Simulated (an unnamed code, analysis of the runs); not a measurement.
# Scatterers in a linear Ag-W chain, part 3 of 3

Aim: how strongly do single defects scatter electrons in this chain?

unnamed code; DFT PBE, plane waves, PAW; relaxation of a chain's period (the session's first sound run).

So far. Step 2 (The relaxed wire): The cell's length comes to 5.340 Å with an absolute moment of 4.69 μB a cell. Step 3 (The wire at its relaxed period): At the computed energy nearest the Fermi level there are 3 spin-up and 1 spin-down channels, and the thermal average gives 2.00 G₀.

## (6) Transmission (continued)

Level of this step: DFT PBE, plane waves, PAW; transmission of a junction in a chain (unnamed code).

Table of transmission by energy, zero at the Fermi level:

```csv
energy (eV),spin up,spin down
-2.000,0,0
-1.895,0,0
-1.790,0,0
-1.720,0,1.000
-1.685,0,0.987
-1.615,0,0.976
-1.510,0,0.979
-1.405,0,0.982
-1.300,0,0.985
-1.195,0,0.987
-1.090,0,0.988
-0.985,0,0.989
-0.915,0,0.989
-0.810,2.33,0.988
-0.705,3.64,0.980
-0.600,3.77,0
-0.565,3.77,0
-0.495,3.54,0.999
-0.390,2.80,0.997
-0.285,2.78,0.997
-0.215,2.77,0.997
-0.110,2.74,0.997
-0.005,2.67,0.997
0.100,2.48,0.997
0.205,0.940,0.998
0.310,0.971,0.998
0.415,0.980,0.998
0.485,0.982,0.998
0.590,0.985,0.998
0.695,0.987,0.999
0.800,0.988,0.999
0.905,0.989,0.999
1.010,0.989,0.999
1.115,0.990,0.999
1.185,0.990,0.998
1.290,0.990,2.14
1.395,0.990,2.63
1.500,0.990,2.85
1.605,0.990,2.92
1.710,0.990,3.32
1.745,0.990,3.39
1.815,0.989,2.87
1.885,0.988,2.95
```

Table of open channels of the lead by energy, zero at the Fermi level:

```csv
energy (eV),spin up,spin down
-1.790,0,0
-1.615,0,1
-1.405,0,1
-1.195,0,1
-0.985,0,1
-0.810,4,1
-0.600,4,0
-0.390,3,1
-0.215,3,1
-0.005,3,1
0.205,1,1
0.415,1,1
0.590,1,1
0.800,1,1
1.010,1,1
1.185,1,1
1.395,1,3
1.605,1,3
1.815,1,3
```

Projected DOS an atom over height of the atomic layer and energy from the Fermi level. Layers: Ag W Ag W Ag W Ag W Ag W Ag W (hydrogen named only where alone); broadened by a Gaussian of 0.15 eV, since few k-points sample the long cell.

Ten even steps from '_' (0.0 states/eV) to '@' (10.0 states/eV), each cell a mean:
```
__::__::__::__::__::__::
__..__..__________..__..
________________________
________________________
________________________
__..__..__..__..__..__..
__::__::__::__::__::__::
__**__**__**__**__**__**
__**__**__++__++__**__**
__::__::__::__::__::__::
________________________
________________________
________________________
________________________
________________________
__..__..__________..__..
________________________
________________________
________..__..__..______
##__##__%%__%%__%%__##__
%%__%%__##__%%__##__%%__
%%__%%__%%__@@__%%__%%__
```
Columns: height of the atomic layer (Å) from 0 to 29.4; rows upwards: energy from the Fermi level (eV) from -3.98 to 1.47.

Site moment by atom:

```csv
atom,site moment (μB)
Ag1,0.06
W2,2.86
Ag3,0.06
W4,2.86
Ag5,0.06
W6,2.87
Ag7,0.06
W8,2.87
Ag9,0.06
W10,2.86
Ag11,0.06
W12,2.86
```

By hand: the program gives 2.5128 × 10^14 S/m² over the cell's cross-section of 56.25 Å² = 5.625 × 10^-19 m², so one cell conducts 1.413 × 10^-4 S. Divided by G0 = 2e²/h = 7.748 × 10^-5 S this is 1.82 G0, a resistance of 7.07 kΩ.

The conductance is 1.82 G₀, with 3 spin-up and 1 spin-down channels open in the lead. The lead's Hamiltonian steps by 7.2 meV, which the program lets pass, though it counts in the error estimate.

## (7) Landauer integrals

This step: Landauer integrals over the computed T(E), interpolated linearly between its energies (analysis of the runs above).

Conductance and thermopower are moments of T(E) over the thermal window; sliding the window along E stands for a gate that leaves T(E) rigid.

This step gave:

| Item | Value |
| --- | --- |
| conductance at 300 K, interpolated from T(E) | 1.823 G₀ |
| thermopower at 300 K | 3.063 μV/K |
| Lorenz number over L0 | 0.9737 |
| spin polarisation of the transmission | 45.57 % |

T(E) held rigid; rough near sharp steps of T(E). Conductance at 300 K against shift of the leads' level:

```csv
shift of the leads' level (eV),conductance at 300 K (G₀)
-1.6,0.488
-1.4,0.491
-1.2,0.493
-1.0,0.498
-0.8,1.62
-0.6,1.99
-0.4,1.86
-0.2,1.88
0.0,1.82
0.2,1.07
0.4,0.988
0.6,0.992
0.8,0.993
1.0,0.994
1.2,1.15
1.4,1.80
1.6,1.97
```

T(E) held rigid; rough near sharp steps of T(E). Table of thermopower at 300 K by shift of the leads' level:

```csv
shift of the leads' level (eV),thermopower at 300 K (μV/K)
-1.6,-0.735
-1.4,-0.207
-1.2,-0.135
-1.0,-3.65
-0.8,-48.6
-0.6,0.492
-0.4,0.498
-0.2,0.457
0.0,3.06
0.2,22.5
0.4,-0.208
0.6,-0.0788
0.8,-0.0395
1.0,-0.111
1.2,-22.0
1.4,-6.53
1.6,-3.11
```

The two levels move by half the bias each and T(E) is held rigid. The current from the zero-bias T(E) by bias:

```csv
bias (V),current from the zero-bias T(E) (μA)
0.000,0
0.100,14.1
0.200,27.9
0.300,41.0
0.400,52.9
0.500,64.1
0.600,75.3
0.700,86.4
0.800,97.5
0.900,109
1.000,120
1.100,132
1.200,144
1.300,156
1.400,168
1.500,180
1.600,191
1.700,200
1.800,207
1.900,213
2.000,219
```

By hand, Mott's formula: S = −(π²k²T/3e) d ln T/dE, and π²k²T/3e = 7.33 μV/K × eV at 300 K. The computed T is 3.72 at -0.075 eV and 3.57 at +0.065 eV (both spins added), so d ln T/dE ≈ -0.285 per eV and S ≈ 2.09 μV/K, against 3.06 from the integrals.

The thermopower is 3.06 μV/K. The Lorenz ratio is 0.97, where the Wiedemann-Franz law gives 1. Moving the level by up to 0.1 eV either way gives 1.0 to 19 μV/K.

## (8) Summary of results

| Item | Value |
| --- | --- |
| conductance of the perfect wire | 2.00 G₀ |
| conductance, one atom moved sideways, not relaxed | 1.82 G₀ |
| thermopower, one atom moved sideways, not relaxed | 3.06 μV/K |
| spin polarisation of T at the Fermi level, one atom moved sideways, not relaxed | 45.6 % |

Summed over the computed window, 92 % of the lead's open channels pass the defect; the conductance at 300 K is 1.82 G₀. With one atom moved sideways, not relaxed, 91 % of the conductance of that run's own lead (2.00 G₀) is left, so it scatters little at the Fermi level. Transport is coherent and elastic here: the atoms are frozen, so scattering by vibrations plays no part. Spin-orbit coupling is left out, which matters for the bands of heavy atoms. No search over magnetic orders was made; another may lie lower.

Run time: 2.1 min on 4 threads of Intel Xeon Platinum 8375C at 2.90GHz (Ice Lake), shared host (unnamed code, SCF, transmission and DOS, PBE, spin-polarised, AgW, 12 atoms, k-mesh 1×1×4, cutoff 420 eV).

[Logs are printed without paths, hosts, clocks, repeated set-up lines and the standing remarks that a program may print on its own settings, such as how far it seeks lower states.]

[Hosts, paths, dates, database ids (printed as entryN), source tags and the programs' standing remarks are cut or masked in the printed files.]
